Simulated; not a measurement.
## SbP (model cell, started as rocksalt type): a soft mode frozen in

Which phase does SbP (model cell, started as rocksalt type) fall into along its unstable mode, and how much energy does it gain?

Main program and level: unnamed code; DFT PBEsol, scalar-relativistic, plane waves, norm-conserving pseudopotentials.

The structure was built from a prototype and need not be the compound's stable phase.

## Step 1: Starting point

Symmetry: Fm-3m, No. 225, cubic system. The conventional cell has a = 5.557 Å, b = 5.557 Å, c = 5.557 Å, α = 90.00°, β = 90.00°, γ = 90.00°. Sb has 6 P at 2.78 Å nearest. P has 6 Sb at 2.78 Å nearest. Farther neighbours are not listed.

## Step 2: The dispersion

The cell comes from relaxations at this level that are not shown. Stability and thermal properties need the whole zone. Linear response on a 4×4×4 q mesh gives force constants as far as a supercell of that size would.

input.yaml

```yaml
crystal:
  lattice:
    - [0.0, 2.7784949752, 2.7784949752]
    - [2.7784949752, 0.0, 2.7784949752]
    - [2.7784949752, 2.7784949752, 0.0]
  atoms:
    - { symbol: Sb, position: [0.0, 0.0, 0.0] }
    - { symbol: P, position: [0.5, 0.5, 0.5] }
kpoints:
  mp_grid: { grid: [12, 12, 12] }
hamiltonian:
  xc: pbesol
  pseudopotentials: { kind: nc }
scf:
  occupations: { method: methfessel_paxton, width: 0.15 }
output:
  eigenvalues: true
phonons:
  method: dfpt
  qmesh: [4, 4, 4]
  temperatures: { t_max: 1000, t_step: 50 }
  qpath:
    path:
      - [[0.0, 0.0, 0.0], [0.5, 0.0, 0.5], [0.625, 0.25, 0.625]]
      - [[0.375, 0.375, 0.75], [0.0, 0.0, 0.0], [0.5, 0.5, 0.5], [0.5, 0.25, 0.75], [0.5, 0.0, 0.5]]
    npoints: 10
```

Run with:

```bash
> dft run input.yaml --threads 4 --pin off --max-ram 7168MiB --backend cpu --events-out ev --progress --plain --runs-dir out
```

Numbers of over 12 decimals in the logs are rounded to 6 here.

Log:

```text
Engine: dft, aarch64-unknown-linux-gnu
Pseudopotentials: kind: nc
Pseudopotential: Sb, nc, valence charge 15, recommended cutoff 1088.45545 eV (normal), Sb.nc.paw (PseudoDojo's, or run here from an input of PseudoDojo's: the run reads no file of this project's for it)
Pseudopotential: P, nc, valence charge 5, recommended cutoff 598.650497 eV (normal), P.nc.paw (PseudoDojo's, or run here from an input of PseudoDojo's: the run reads no file of this project's for it)
Functional definition: PBEsol
  exchange = pbesol_x
  correlation = pbesol_c
Crystal: 2 atoms, lattice volume = 42.900 Å³
Basis set: ecut = 1088.45545 eV, 3479 PW (Γ), exchange–correlation on 90×90×90 points (8 copies of the dense FFT grid, shifted against one another)
Bands: 14, of which v1, the nominal top of the filled ones, is band 10 counted from 1 (9 counted from 0)
Symmetry: 48 space group operations
k-points: 72 of 1728
Non-local potential: Sb, projectors of the file, l = 0: 2, l = 1: 2, l = 2: 2, l = 3: 2
Non-local potential: P, projectors of the file, l = 0: 2, l = 1: 2, l = 2: 2
Initial density: superposition of atomic densities (chi_scale 0.1, normalization cell, long waves kept (reshape's long-wave potential 0.00 eV rms))
Initial wavefunctions: pseudopotential atomic-orbital guess
Functional: x = pbesol(κ = 0.804, μ = 0.123457), c = pbesol(β = 0.046)
SCF iter   1: F=—  HF=-2658.062729 eV  |F-HF|=—  |Δ(HF+E_count)|=         —  Δρ=2.55e-2  dr2=4.55e-1  ethr=3.10e-3  ⟨swp⟩=6.3  Hψ=6157  notcnv=0
preconditioner: auto → Kerker (q_TF=auto, 2.402 Å⁻¹)  [metal: Δε(μ)=0.011 eV  Ē_g=9.716 eV  σ=0.150 eV  W_gap=0.06  n_scr=14 (ndim 8)  ℏωp=17.9 eV  f_vac=0.000  D(μ)=0.80/eV (n_scr^D=0)]
SCF iter   2: F=—  HF=-2657.973739 eV  |F-HF|=—  |Δ(HF+E_count)|=   8.90e-2  S|Δr|=    0.00e0  Δρ=1.43e-2  dr2=1.22e-1  ethr=2.28e-3  ⟨swp⟩=1.1  Hψ=1594  notcnv=0
SCF iter   3: F=—  HF=-2657.947343 eV  |F-HF|=—  |Δ(HF+E_count)|=   2.64e-2  S|Δr|=    0.00e0  Δρ=2.75e-3  dr2=2.57e-3  ethr=6.09e-4  ⟨swp⟩=2.2  Hψ=1396  notcnv=0
SCF iter   4: F=—  HF=-2657.947979 eV  |F-HF|=—  |Δ(HF+E_count)|=   6.36e-4  S|Δr|=    0.00e0  Δρ=4.50e-4  dr2=1.09e-4  ethr=1.28e-5  ⟨swp⟩=2.2  Hψ=1424  notcnv=0
SCF iter   5: F=—  HF=-2657.948003 eV  |F-HF|=—  |Δ(HF+E_count)|=   2.32e-5  S|Δr|=    0.00e0  Δρ=1.40e-4  dr2=5.82e-6  ethr=5.45e-7  ⟨swp⟩=2.5  Hψ=1512  notcnv=0
SCF iter   6: F=—  HF=-2657.948018 eV  |F-HF|=—  |Δ(HF+E_count)|=   1.56e-5  S|Δr|=    0.00e0  Δρ=2.39e-5  dr2=2.35e-7  ethr=2.91e-8  ⟨swp⟩=2.6  Hψ=1433  notcnv=0
SCF iter   7: F=—  HF=-2657.948040 eV  |F-HF|=—  |Δ(HF+E_count)|=   2.22e-5  S|Δr|=    0.00e0  Δρ=2.78e-6  dr2=2.00e-9  ethr=1.18e-9  ⟨swp⟩=2.0  Hψ=1368  notcnv=0
SCF iter   8: F=—  HF=-2657.948040 eV  |F-HF|=—  |Δ(HF+E_count)|=  5.00e-10  S|Δr|=    0.00e0  Δρ=3.68e-7  dr2=3.07e-11  ethr=1.00e-11  ⟨swp⟩=2.5  Hψ=1750  notcnv=0
SCF iter   9: F=-2657.948040 eV  HF=-2657.948040 eV  |F-HF|=0.00e0  |Δ(HF+E_count)|=  2.96e-11  S|Δr|=    0.00e0  Δρ=5.40e-8  dr2=8.60e-13  ethr=1.00e-12  ⟨swp⟩=6.8  Hψ=4905  notcnv=0
SCF 1 converged in 9 iterations: F = -2657.948040 eV  dr2 = 8.60e-13
Initial density: read from a saved state, or passed on in memory by an earlier SCF of this step, an earlier step, the calling program or the single point that the run made first
iter 1 solved again at ethr=4.54e-8 eV; its pass at ethr=3.10e-3 eV (dr2=9.08e-6 eV) is discarded
SCF iter   1: F=—  HF=-2657.948022 eV  |F-HF|=—  |Δ(HF+E_count)|=         —  Δρ=2.58e-7  dr2=1.79e-11  ethr=4.54e-8  ⟨swp⟩=3.9  Hψ=9589  notcnv=0
eigensolver tolerance schedule: the retry pair's looser diagonalisation over-reported the residual by 506297.90 of it (diagonalisation noise at an unbounded share of the residual, at the tolerance the schedule requests for it); recorded, not acted on — ethr = c·dr2/N_el stays at c = 1.0e-1
preconditioner: auto → Kerker (q_TF=auto, 2.402 Å⁻¹)  [metal: Δε(μ)=0.027 eV  Ē_g=9.674 eV  σ=0.150 eV  W_gap=0.15  n_scr=14 (ndim 8)  ℏωp=17.9 eV  f_vac=0.000  D(μ)=0.95/eV (n_scr^D=8)]
SCF iter   2: F=—  HF=-2657.948040 eV  |F-HF|=—  |Δ(HF+E_count)|=   1.82e-5  S|Δr|=    0.00e0  Δρ=1.13e-7  dr2=2.83e-12  ethr=1.00e-12  ⟨swp⟩=3.8  Hψ=5399  notcnv=0
SCF iter   3: F=-2657.948040 eV  HF=-2657.948040 eV  |F-HF|=4.55e-13  |Δ(HF+E_count)|=  5.00e-12  S|Δr|=    0.00e0  Δρ=7.74e-8  dr2=1.28e-12  ethr=1.00e-12  ⟨swp⟩=1.0  Hψ=2304  notcnv=0
SCF 2 converged in 3 iterations: F = -2657.948040 eV  dr2 = 1.28e-12
phonons: the bands overlap, so this run is a metal and interpolates without the dipole-dipole term. If the crystal is really an insulator or semiconductor, its LO-TO splitting is missing
NSCF: frozen V_eff on 72 k-points
WARN: eigensolver did not converge in 7 slots of this pass, the one above among them; of largest residual over every band (k=1): 1 band(s) unlocked (lowest unlocked band 13, counted from 0; max residual 5.39e-4 eV among the unlocked bands, 5.39e-4 eV over every band); of lowest unlocked band (k=1): band 13
NSCF: frozen V_eff on 163 k-points
DFPT response loops at q = (0, 0, 0) (fractional): preconditioner auto → Kerker (q_TF=auto, 2.402 Å⁻¹) (partly filled bands, converged f_vac=0.000); β = 1.00, the filter's whole step (`scf.mixing.beta` (0.50) is not read by the response loops under this deck's `scf.mixing.preconditioner`; to damp them name `kerker` or `kerker_dos`, under which they read `scf.mixing.beta`, and type it under 1.00, their step now; both keys bind the ground state too); Broyden in place of MSR1
NSCF: frozen V_eff on 1872 k-points
DFPT response loops at q = (0, 0, 0.25) (fractional): mixed as the last ones told, above
NSCF: frozen V_eff on 952 k-points
DFPT response loops at q = (0, 0, -0.5) (fractional): mixed as the last ones told, above
NSCF: frozen V_eff on 1020 k-points
DFPT response loops at q = (0, 0.25, 0.25) (fractional): mixed as the last ones told, above
NSCF: frozen V_eff on 3456 k-points
DFPT response loops at q = (0, 0.25, -0.5) (fractional): mixed as the last ones told, above
phonons.qmesh, q = [0.0000, 0.2500, -0.5000]: its response loops start from zero, take more passes and end by a threshold: the memory limit or budget leaves too little room for the subspace of the ground state's own states beside the solves, or none could be made (phonons.method)
NSCF: frozen V_eff on 1872 k-points
DFPT response loops at q = (0, 0.25, -0.25) (fractional): mixed as the last ones told, above
NSCF: frozen V_eff on 560 k-points
DFPT response loops at q = (0, -0.5, -0.5) (fractional): mixed as the last ones told, above
NSCF: frozen V_eff on 1020 k-points
DFPT response loops at q = (0.25, -0.5, -0.25) (fractional): mixed as the last ones told, above
SCF converged after 9 iterations
Stability not checked: this state was not tested for a lower state beside it, because cold or Methfessel-Paxton smearing, or corrected tetrahedra, fill the levels in a way that the test cannot read (fill_not_monotonic; see scf.lower_state_search)
Free energy (F): -2657.948040 eV
Harris-Foulkes:  -2657.948040 eV  (|F-HF|=0.00e0)
Internal energy: -2657.946649 eV  (E = F + TS)
E sigma→0 (E₀):  -2657.947693 eV
Entropy (-TS):   -0.001391 eV (-0.695 meV/atom)
Fermi energy:    11.087877 eV
Step filling:    the computed levels leave a gap of 0.0062 eV = 0.0 smearing widths at the electron count; against every level under it full and every level over it empty, smearing changes F+E_penalty+E_count by -1.045 meV and its σ→0 estimate by -0.697 meV
--- Per-component energies (eV) ---
  E_band       = -130.456808
  E_kinetic    = 1519.757958
  E_local      = -1141.704242  (includes V_loc(G=0)·N_el)
  E_nonlocal   = -1273.527590
  E_hartree    = 601.624127
  E_xc         = -667.237420
  E_vxc        = -438.231150  (∫ρ·V_xc dr)
  E_ewald      = -1696.859483
  E_smearing   = -0.001391  (= −TS)
  E_closure    = -0.000000  (closes the sum)
  Σ components = -2657.948040   (vs F -2657.948040, Δ=0.00e0)
--- Band table (eV; the first three rows and the last of 72) ---
  k-point 0: bands = [... 6 lower, 7.3795, 9.0451, 9.0451, 9.0451, 15.2338, 15.2338, 15.2338, 16.0238]
  k-point 1: bands = [... 6 lower, 6.6559, 9.0530, 9.0530, 9.5704, 14.6574, 14.6574, 14.8000, 16.1115]
  k-point 2: bands = [... 6 lower, 5.3744, 9.0882, 9.0882, 10.2574, 13.6267, 13.6267, 14.0505, 16.3169]
  k-point 71: bands = [... 6 lower, 1.6701, 5.1535, 5.1535, 10.9649, 11.7841, 16.1772, 16.1772, 18.5907]
--- Phonons (Γ-DFPT): 2 representative perturbations + reference (Σ response iterations 5) ---
  ASR residual: 3.431e-5 → 0.000e0 eV/Å²; symmetrization residual: 2.152e-7 eV/Å²
  ASR residual per site (eV/Å²): 3.43e-5 3.23e-5
  Γ frequencies (cm⁻¹): -171.90 -171.90 -171.90 0.00 0.00 0.00
--- Phonons (arbitrary-q DFPT): 8 irreducible q on the 4×4×4 mesh ---
  q = [0.0000, 0.0000, 0.0000] (star 1, of the zone-centre solve; hermiticity 1.60e-7, symmetrization 1.72e-14): -171.90 -171.90 -171.90 -0.00 0.00 0.00
  q = [0.0000, 0.0000, 0.2500] (star 8, 2 solved perturbations on 936 of 1728 k-point pairs; hermiticity 1.08e-6, symmetrization 8.93e-13, the responses' own estimated error 5.2e-5 eV/Å²): 73.02 73.02 106.32 217.14 217.14 245.87
  q = [0.0000, 0.0000, -0.5000] (star 4, 2 solved perturbations on 476 of 1728 k-point pairs; hermiticity 2.30e-14, symmetrization 6.57e-13, the responses' own estimated error 5.3e-5 eV/Å²): 109.23 109.23 161.35 243.77 243.77 267.26
  q = [0.0000, 0.2500, 0.2500] (star 6, 4 solved perturbations in 1608 linear systems a pass and spin channel, the states on 510 of 1728 k-point pairs; hermiticity 1.95e-6, symmetrization 1.07e-12, the responses' own estimated error 5.4e-5 eV/Å²): 46.52 46.52 110.93 110.93 120.10 231.58
  q = [0.0000, 0.2500, -0.5000] (star 24, 4 solved perturbations in 5328 linear systems a pass and spin channel, the states on 1728 of 1728 k-point pairs; hermiticity 2.55e-5, symmetrization 6.86e-13): 86.12 90.68 123.87 184.63 195.20 219.70
  q = [0.0000, 0.2500, -0.2500] (star 12, 4 solved perturbations in 2892 linear systems a pass and spin channel, the states on 936 of 1728 k-point pairs; hermiticity 2.18e-6, symmetrization 5.38e-13, the responses' own estimated error 5.3e-5 eV/Å²): 72.23 105.42 135.40 141.51 228.85 250.30
  q = [0.0000, -0.5000, -0.5000] (star 3, 4 solved perturbations in 886 linear systems a pass and spin channel, the states on 280 of 1728 k-point pairs; hermiticity 5.08e-6, symmetrization 3.77e-12, the responses' own estimated error 5.3e-5 eV/Å²): 59.44 59.44 79.93 155.68 162.13 162.13
  q = [0.2500, -0.5000, -0.2500] (star 6, 4 solved perturbations in 1544 linear systems a pass and spin channel, the states on 510 of 1728 k-point pairs; hermiticity 2.26e-6, symmetrization 1.08e-12, the responses' own estimated error 5.6e-5 eV/Å²): 79.82 79.82 122.63 161.84 161.84 234.86
  sum rule: each row above includes the acoustic sum rule's correction from the zone centre's row sums; it moved no ω² by more than (0.53 cm⁻¹)²
  mesh force constants: q→R imaginary residual 1.61e-18; ASR residual 3.431e-5 → 0.000e0 eV/Å²; symmetrization residual 1.998e-15 eV/Å²
  interpolated dispersion: 62 rows × 6 modes
  density of states and harmonic sums: on the 20×20×20 q-mesh, interpolated from the force constants of a 4×4×4 supercell (no non-analytic term)
  largest difference from the sums on the solved wave vectors: F 1.29e-2 eV, S 1.71e-5 and C_V 5.03e-6 eV/K
  zero-point energy: 0.054084 eV/cell   skipped modes (ω ≤ 0): 30, of them read as no rigid motion or as one in doubt: 27 (4.463e-2 modes/cell left out, lowest -171.90 cm⁻¹)   left out of the sums: 7.50e-3 of the cell's modes: C_V's classical limit lies that fraction below 3 k_B per atom; for a crystal, a wire or a layer, F and S can be off by more, and a phonons.interpolated_qmesh denser along its periods is the remedy for the sampling
```

Elapsed: 16 min, on 4 threads of Arm Neoverse V2, shared host; peak memory 5.8 GiB; 63 min of CPU time.

In the SCF lines HF is the Harris–Foulkes energy and dr2 the Hartree energy of the density residual, in eV; the loop may stop once dr2 is under the threshold and the program's other checks hold. Hψ counts applications of the Hamiltonian.

This step gave:

- volume per atom: 21.45 Å³
- gap on the k-mesh: 0 eV
- sum-rule residual before enforcement: 3.43e-5 eV/Å²
- lowest frequency on the path: -171.9 cm⁻¹
- point group: m-3m
- highest frequency on the path or at a solved wavevector: 277.5 cm⁻¹
- highest optical mode at the zone centre (no LO-TO term): -171.9 cm⁻¹
- lowest optical zone-centre mode: -171.9 cm⁻¹
- lowest mode on the q mesh (acoustic modes at Γ apart): -171.9 cm⁻¹

Frequencies (cm⁻¹) solved at each irreducible wavevector; negative means imaginary. Frequencies by wavevector, by row:

| q in reciprocal lattice units | star | mode 1 | mode 2 | mode 3 | mode 4 | mode 5 | mode 6 |
| --- | --- | --- | --- | --- | --- | --- | --- |
| 0 0 0 | 1 | -171.9 | -171.9 | -171.9 | 0 | 0 | 0 |
| 0 0 0.25 | 8 | 73 | 73 | 106.3 | 217.1 | 217.1 | 245.9 |
| 0 0 -0.5 | 4 | 109.2 | 109.2 | 161.3 | 243.8 | 243.8 | 267.3 |
| 0 0.25 0.25 | 6 | 46.5 | 46.5 | 110.9 | 110.9 | 120.1 | 231.6 |
| 0 0.25 -0.5 | 24 | 86.1 | 90.7 | 123.9 | 184.6 | 195.2 | 219.7 |
| 0 0.25 -0.25 | 12 | 72.2 | 105.4 | 135.4 | 141.5 | 228.8 | 250.3 |
| 0 -0.5 -0.5 | 3 | 59.4 | 59.4 | 79.9 | 155.7 | 162.1 | 162.1 |
| 0.25 -0.5 -0.25 | 6 | 79.8 | 79.8 | 122.6 | 161.8 | 161.8 | 234.9 |

Interpolated from a 4×4×4 q mesh. The phonon branches at the labelled points (cm⁻¹):

| point | branch 1 | branch 2 | branch 3 | branch 4 | branch 5 | branch 6 |
| --- | --- | --- | --- | --- | --- | --- |
| Γ | -172 | -172 | -172 | 0 | 0 | 0 |
| halfway | 46 | 46 | 111 | 111 | 120 | 232 |
| X | 59 | 59 | 80 | 156 | 162 | 162 |
| halfway | 68 | 79 | 82 | 161 | 173 | 185 |
| U | 80 | 82 | 106 | 158 | 193 | 221 |
| jump to K | 80 | 82 | 106 | 158 | 193 | 221 |
| halfway | 62 | 93 | 124 | 158 | 236 | 257 |
| Γ | -172 | -172 | -172 | 0 | 0 | 0 |
| halfway | 73 | 73 | 106 | 217 | 217 | 246 |
| L | 109 | 109 | 161 | 244 | 244 | 267 |
| halfway | 89 | 98 | 139 | 192 | 200 | 240 |
| W | 80 | 80 | 123 | 162 | 162 | 235 |
| halfway | 73 | 82 | 93 | 163 | 166 | 208 |
| X | 59 | 59 | 80 | 156 | 162 | 162 |

The phonon branches as a text plot (rows in cm⁻¹):

```
    268 |                                    *******
    249 |                   *****           * ***** **
    231 |    ***           * *****           *     ** *******
    212 |       *        ****    *         **       **       *
    193 |        *     ****       **                  **      *
    175 |   *     **  ***                  *           **    ***
    156 |           *******     ****           ******    ********
    137 |         **       *****          *   *      ****
    118 |      ***         *    *            *   *       ****
    100 |    ** ****    ************      * * *** ******     *
     81 |  **       ***********  ****      ***        ***********
     62 |   *    *******       ******     **                  ***
     43 |  * ****                 ***    **
     25 | **                         *  *
      6 |*  *                         **
    -13 |
    -31 |                           *
    -50 |
    -69 |
    -88 |                           *    *
   -106 |  *                             *
   -125 |
   -144 | *                          *  *
   -163 |**                           ***
         Γ           X  U|K            Γ         L        W     X
```

Symmetry leaves 8 wavevectors to solve. The lowest mode among them, the acoustic zeros apart, lies at Γ and is imaginary, 171.9i cm⁻¹, so the energy falls along it.

## Step 3: The mode frozen in, largest atomic shift 0 Å

The mode followed lies at Γ with frequency 171.9i cm⁻¹ and is 3-fold degenerate, the softest among the wavevectors solved. At small amplitude the distorted cell has space group no. 44 by a symmetry search on the positions. The undistorted cell that holds it gives the zero of energy on the same k mesh.

input.yaml, the sections that differ from step 2:

```yaml
output:
  forces: true
  stress: true
  eigenvalues: true
# crystal, kpoints, hamiltonian, scf: as in step 2
# phonons: removed
```

Log:

```text
[...]
Crystal: 2 atoms, lattice volume = 42.900 Å³
Basis set: ecut = 1088.45545 eV, 3479 PW (Γ), exchange–correlation on 90×90×90 points (8 copies of the dense FFT grid, shifted against one another)
Bands: 14, of which v1, the nominal top of the filled ones, is band 10 counted from 1 (9 counted from 0)
Symmetry: 48 space group operations
[...]
k-points: 72 of 1728
[...]
--- Band table (eV; the first three rows and the last of 72) ---
  k-point 0: bands = [... 6 lower, 7.3795, 9.0451, 9.0451, 9.0451, 15.2337, 15.2337, 15.2337, 16.0238]
  k-point 1: bands = [... 6 lower, 6.6558, 9.0530, 9.0530, 9.5704, 14.6574, 14.6574, 14.8000, 16.1115]
  k-point 2: bands = [... 6 lower, 5.3744, 9.0882, 9.0882, 10.2574, 13.6267, 13.6267, 14.0505, 16.3169]
  k-point 71: bands = [... 6 lower, 1.6701, 5.1535, 5.1535, 10.9649, 11.7841, 16.1773, 16.1773, 18.5907]
[key lines of the parts left out:]
SCF converged after 7 iterations
Free energy (F): -2657.948040 eV
Fermi energy:    11.087871 eV
P = ⅓ Tr σ = 0.0002 GPa (0.002 kbar)
```

The job ended after 1.7 s (4 threads; peak memory 0.46 GiB; 6.3 s of CPU time).

Numbers from this step:

| Property | Result |
| --- | --- |
| pressure | 1.89e-4 GPa |
| energy from the undistorted cell | 0 meV/atom |

The run ends at a pressure of 0.00 GPa.

## Step 4: The mode frozen in, largest atomic shift 0.22 Å

The atoms are moved along the unstable eigenvector, the largest shift by 0.22 Å, with the cell fixed.

input.yaml, the sections that differ from step 3:

```yaml
crystal:
  lattice:
    - [0.0, 2.7784949752, 2.7784949752]
    - [2.7784949752, 0.0, 2.7784949752]
    - [2.7784949752, 2.7784949752, 0.0]
  atoms:
    - { symbol: Sb, position: [-0.0142425379, 0.0, 0.0] }
    - { symbol: P, position: [0.5559884014, 0.5, 0.5] }
# kpoints, hamiltonian, scf, output: as in step 3
```

Log:

```text
[...]
Crystal: 2 atoms, lattice volume = 42.900 Å³
Basis set: ecut = 1088.45545 eV, 3479 PW (Γ), exchange–correlation on 90×90×90 points (8 copies of the dense FFT grid, shifted against one another)
Bands: 14, of which v1, the nominal top of the filled ones, is band 10 counted from 1 (9 counted from 0)
Symmetry: 4 space group operations
[...]
--- Band table (eV; the first three rows and the last of 280) ---
  k-point 0: bands = [... 6 lower, 7.4537, 8.7608, 9.1219, 9.1737, 14.2995, 14.3440, 15.3223, 15.9937]
  k-point 1: bands = [... 6 lower, 6.6666, 8.9755, 9.1133, 9.5258, 14.0353, 14.2655, 14.9511, 15.9844]
  k-point 2: bands = [... 6 lower, 5.3466, 9.0015, 9.1001, 10.1746, 13.4829, 13.7278, 14.1580, 16.0838]
  k-point 279: bands = [... 6 lower, 1.5419, 5.1971, 5.2065, 11.0119, 11.8670, 16.1226, 16.1372, 18.7084]
[key lines of the parts left out:]
SCF converged after 7 iterations
Free energy (F): -2657.977302 eV
Fermi energy:    11.224087 eV
P = ⅓ Tr σ = 2.7709 GPa (27.709 kbar)
```

It took 9.8 s on 4 threads; peak memory 0.71 GiB; 38 s of CPU time.

This step gave:

| Item | Value |
| --- | --- |
| pressure | 2.771 GPa |
| energy from the undistorted cell | -14.87 meV/atom |

The energy, extrapolated to zero smearing, is -14.87 meV/atom against the undistorted cell.

The run ends at a pressure of 2.77 GPa, with forces up to 0.20 eV/Å.

[end of part 1 of 3]

[Logs are printed without paths, hosts, clocks, repeated set-up lines and the standing remarks that a program may print on its own settings, such as how far it seeks lower states.]

[Hosts, paths, dates, database ids (printed as entryN), source tags and the programs' standing remarks are cut or masked in the printed files.]
